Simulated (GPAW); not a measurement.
# zinc-blende (ZnS)₁₋ₓ(CdS)ₓ at x = 0.75: the S K absorption edge, part 3 of 3

Aim: the S K edge in zinc-blende (ZnS)₁₋ₓ(CdS)ₓ at x = 0.75, one member of a composition series.

GPAW 26.7.0; X-ray absorption from dipole matrix elements to empty bands, plane-wave PAW PBE.

So far. Step 5 (Spectrum with XCH, S atom 2): Main maxima below 24 eV (height): 3.1 eV (1.95), 6.3 eV (1.81) and 14.4 eV (1.29). A K edge sees empty p states on the absorber. Step 5 (Spectrum with XCH, S atom 2): The total-energy difference is 2483.77 eV. One term is added: -16.94 eV, since the hole is spin-paired here and a spin-polarised one costs that much less in the free atom (computed apart). The photon energy is then 2466.83 eV. The functional leaves an error of a few eV in such absolute values.

## (7) Spectrum with XCH, Zn atom 13

The holes are 8.1 Å apart. The excited electron is kept in the cell, where it fills the lowest empty states and screens the hole. After the field has converged, empty bands are computed with the density fixed and the dipole matrix elements are summed.

The absorber has 2 S at 2.35 Å and 2 S at 2.39 Å (tetrahedral).

Input file xas.py:

```python
import numpy as np
from ase import Atoms
from ase.parallel import parprint, paropen
from gpaw import GPAW, PW, FermiDirac, Mixer, MixerDif, setup_paths
from gpaw.test import gen
setup_paths.insert(0, '.')
gen('Zn', name='fch1s', xcname='PBE', corehole=(1, 0, 1), write_xml=True)
from gpaw.mpi import world
world.barrier()

atoms = Atoms('CdSCdSCdSCdSZnSCdSZnSCdS',
    cell=[[0, 5.7175, 5.7175],
     [5.7175, 0, 5.7175],
     [5.7175, 5.7175, 0]],
    scaled_positions=[[0.996114, 0.0000211, 0.0024871],
     [0.1435191, 0.1180327, 0.118532],
     [0.9963625, 0.0029222, 0.4981347],
     [0.1261032, 0.1240283, 0.6243875],
     [0.9957967, 0.4992518, 0.0048804],
     [0.1435758, 0.6184863, 0.1193083],
     [0.9989242, 0.5011618, 0.4990865],
     [0.1241597, 0.6254606, 0.6266071],
     [0.4994775, 0.9988817, 0.0004869],
     [0.6119876, 0.1377001, 0.1112611],
     [0.5046056, 0.9980818, 0.4949982],
     [0.6168809, 0.1177466, 0.6445016],
     [0.4993183, 0.5000541, 0.0004509],
     [0.611603, 0.6368984, 0.1134236],
     [0.5022993, 0.4990807, 0.4977658],
     [0.618878, 0.6170866, 0.6445645]],
    pbc=True)
atoms.calc = calc = GPAW(legacy_gpaw=True, mode=PW(400, force_complex_dtype=True), xc='PBE', setups={12: 'fch1s'},
    kpts={'size': (3, 3, 3), 'gamma': True}, occupations=FermiDirac(0.04),
    charge=-1, mixer=Mixer(0.1, 5, 50), maxiter=150,
    convergence={'density': 0.0001, 'eigenstates': 1e-6}, txt='scf.txt')
energy = atoms.get_potential_energy() + calc.get_reference_energy()
ef = calc.get_fermi_level()
out = dict(energy=energy, fermi=ef, forces=atoms.get_forces().tolist())
parprint(f'all-electron energy {energy:.4f} eV, Fermi level {ef:.4f} eV')
ev = np.array([[calc.get_eigenvalues(k, s) for k in range(len(calc.get_ibz_k_points()))] for s in range(calc.get_number_of_spins())])
out['homo'], out['lumo'], out['counts'] = ev[ev < ef].max(), ev[ev > ef].min(), sorted(set((ev < ef).sum((0, 2)).tolist()))
out['filled'] = (ev[:, 0] < ef).sum(1).tolist()

from ase.units import Ha
from gpaw.xas import dipole_matrix_elements
nb = int(calc.get_number_of_electrons() / 2) + 191
top, nb = nb, nb + 8 + nb // 12
nscf = calc.fixed_density(kpts={'size': (4, 4, 4), 'gamma': True}, nbands=nb,
    convergence={'bands': top, 'eigenstates': 5e-3}, maxiter=60, txt='nscf.txt')
cell = atoms.cell.array
ops = [cell.T @ U.T @ np.linalg.inv(cell.T) for U in nscf.wfs.kd.symmetry.op_scc]
filled = [72]  # bands filled in the ground state, by spin
E = np.arange(-6, 30, 0.1)
fwhm = np.interp(E, [4, 25], [1.67, 3.5])
Y, X, zero, highest = 0, 0, 1e9, 1e9
for spin in range(nscf.get_number_of_spins()):
    wfs = nscf.wfs
    mine = wfs.bd.get_slice()  # this rank's bands
    A = dipole_matrix_elements(wfs.setups[12])
    eps = np.zeros((wfs.kd.nibzkpts, nb))
    d = np.zeros((3, A.shape[1], wfs.kd.nibzkpts, nb), complex)
    for kpt in wfs.kpt_u:
        if kpt.s == spin and 12 in kpt.P_ani:
            eps[kpt.k, mine] = kpt.eps_n * Ha
            d[:, :, kpt.k, mine] = (kpt.weight * wfs.nspins / 2) ** 0.5 * np.inner(A, kpt.P_ani[12])
    world.sum(eps)
    world.sum(d)
    T = np.einsum('amkn,bmkn->abkn', d, d.conj()).real
    T = sum(np.einsum('ai,ijkn,bj->abkn', R, T, R) for R in ops) / len(ops)
    empty = np.ones_like(eps, bool) & (np.arange(nb) >= filled[spin])
    zero, highest = min(zero, eps[empty].min()), min(highest, eps[:, top - 1].min())
    lines = [(eps, T, empty)] if spin == 0 else lines + [(eps, T, empty)]
for eps, T, empty in lines:
    f = np.einsum('aakn->akn', T).reshape(3, -1)
    x = eps.ravel() - zero
    w = np.interp(x, E, fwhm) / 2.35482
    g = np.exp(-0.5 * ((E[:, None] - x) / w) ** 2) / (w * (2 * np.pi) ** 0.5)
    Y = Y + (f * empty.ravel()) @ g.T
    X = X + (f * ~empty.ravel()) @ g.T
out.update(E=E.round(2).tolist(), xas=Y.tolist(), xes=X.tolist(), zero=zero, valid=highest - zero, nk=len(eps), nb=nb)
for i in range(0, len(E), 10):
    parprint(f'{E[i]:7.2f}', *(f'{v:10.3e}' for v in Y[:, i]))
import json
with paropen('out.json', 'w') as f:
    json.dump(out, f)
```

Started as:

```
> OMP_NUM_THREADS=1 mpirun -n 4 gpaw python xas.py
```

Numbers of over 12 decimals in the logs are rounded to 6 here.

Output:

```text
Input parameters:
  charge: -1
  convergence: {density: 0.0001,
                eigenstates: 1e-06}
  kpts: {gamma: True,
         size: (3, 3, 3)}
  maxiter: 150
  mixer: {backend: pulay,
          beta: 0.1,
          method: separate,
          nmaxold: 5,
          weight: 50}
  mode: {ecut: 400.0,
         force_complex_dtype: True,
         name: pw}
  occupations: {fixmagmom: False,
[...]
*d    :    -0.022506
--------------------------------

Diagonalizing with gridspacing h=0.050

state   all-electron     PAW
-------------------------------
4s:      -0.591866    -0.592148
4p:      -0.335189    -0.335391
3d:      -1.022506    -1.022962
*f:                   -0.019081
-------------------------------
all-electron energy -1087980.7175 eV, Fermi level 6.2651 eV
[...]
28.00  1.652e-07  1.601e-07  1.664e-07
  29.00  1.473e-07  1.446e-07  1.482e-07
[key lines of the parts left out:]
Converged after 15 iterations.
Dipole moment: (-26.839755, -21.406376, -17.297927) |e|*Ang
Free energy:    -57.173637
Fermi level: 6.26514
```

It took 9.2 min on 4 MPI ranks of Arm Neoverse V1, shared host; peak memory 0.87 GiB.

The Zn K spectrum, Zn atom 13, excited-electron core hole (neutral cell) (energy from the bottom of the conduction band, which holds the excited electron; intensity scaled to a mean of 1 over the first 20 eV):

```tsv
E (eV)	isotropic	ε ∥ x	ε ∥ y
-2.0	0.00	0.00	0.00
-1.5	0.00	0.00	0.00
-1.0	0.00	0.00	0.00
-0.5	0.00	0.00	0.00
0.0	0.01	0.01	0.02
0.5	0.05	0.04	0.06
1.0	0.12	0.11	0.16
1.5	0.28	0.24	0.35
2.0	0.51	0.46	0.62
2.5	0.77	0.70	0.92
3.0	0.95	0.87	1.10
3.5	1.06	0.99	1.17
4.0	1.26	1.23	1.30
4.5	1.64	1.66	1.61
5.0	2.03	2.07	1.95
5.5	2.13	2.17	2.04
6.0	1.85	1.88	1.78
6.5	1.39	1.42	1.33
7.0	1.03	1.07	0.98
7.5	0.90	0.94	0.85
8.0	0.93	0.95	0.89
8.5	0.99	1.01	0.96
9.0	1.00	1.01	0.98
9.5	0.96	0.96	0.95
10.0	0.92	0.93	0.91
10.5	0.93	0.93	0.91
11.0	0.96	0.96	0.95
11.5	0.98	0.98	0.99
12.0	1.00	0.99	1.02
12.5	1.02	1.00	1.04
13.0	1.04	1.03	1.07
13.5	1.07	1.07	1.09
14.0	1.10	1.10	1.11
14.5	1.11	1.11	1.11
15.0	1.11	1.11	1.10
15.5	1.09	1.10	1.08
16.0	1.06	1.06	1.05
16.5	1.01	1.00	1.01
17.0	0.95	0.94	0.96
17.5	0.90	0.89	0.91
18.0	0.85	0.85	0.86
18.5	0.82	0.83	0.82
19.0	0.80	0.81	0.79
19.5	0.78	0.79	0.77
20.0	0.77	0.78	0.75
20.5	0.76	0.77	0.75
21.0	0.77	0.78	0.75
21.5	0.79	0.80	0.78
22.0	0.82	0.83	0.82
22.5	0.86	0.87	0.86
23.0	0.90	0.90	0.90
23.5	0.94	0.94	0.94
24.0	0.98	0.98	0.98
24.5	1.01	1.01	1.01
25.0	1.04	1.05	1.04
25.5	1.07	1.07	1.06
26.0	1.08	1.09	1.07
26.5	1.08	1.09	1.06
27.0	1.07	1.08	1.05
27.5	1.04	1.05	1.02
28.0	1.00	1.01	0.98
28.5	0.95	0.95	0.93
29.0	0.89	0.90	0.88
```

Main maxima below 28 eV (height): 5.4 eV (2.15), 8.8 eV (1.00), 14.6 eV (1.11) and 26.2 eV (1.09). 

The total-energy difference is 9692.31 eV. One term is added: -30.96 eV, since the hole is spin-paired here and a spin-polarised one costs that much less in the free atom (computed apart). The photon energy is then 9661.35 eV. The tabulated edge of the element is 9659 eV. The functional leaves an error of a few eV in such absolute values.

## (8) Outcome

| Item | Value |
| --- | --- |
| absorber and edge | S K, atom 2 of the ground-state input (counted from 1) |
| surroundings | 1 Zn at 2.35 Å, 1 Cd at 2.51 Å and 2 Cd at 2.52 Å (distorted tetrahedral) |
| highest intensity below 16 eV | 3.1 eV above the zero, height 1.95 |
| photon energy of the zero, with the added terms | 2466.8 eV (raw 2483.8 eV; uncertain by a few eV) |

What this shows: The S K edge of atom 2, with 1 Zn at 2.35 Å, 1 Cd at 2.51 Å and 2 Cd at 2.52 Å (distorted tetrahedral), has its highest intensity of the first 16 eV at 3.1 eV above the zero, near 2470 eV in photon energy (uncertain by a few eV), 2.0 times the mean level of the first 20 eV (Gaussian full width 0.9 eV up to 4 eV, rising linearly to 3.5 eV at 25 eV). The mesh is coarse (0.24 Å⁻¹ between points), so small maxima may be mesh ripples.

[Banner, clock and machine lines of the logs are left out without a mark of their own.]

[Logs are printed without paths, hosts, clocks, repeated set-up lines and the standing remarks that a program may print on its own settings, such as how far it seeks lower states.]

[Hosts, paths, dates, database ids (printed as entryN), source tags and the programs' standing remarks are cut or masked in the printed files.]

[Lists of maxima count a maximum above −3 eV only where it reaches 4 % of the highest in the window and stands out from its surroundings by 2 % of it (1.5 % where it reaches 55 %); shoulders and weaker maxima are passed over, and of the rest the first, up to two pre-edge ones and the few strongest are named.]
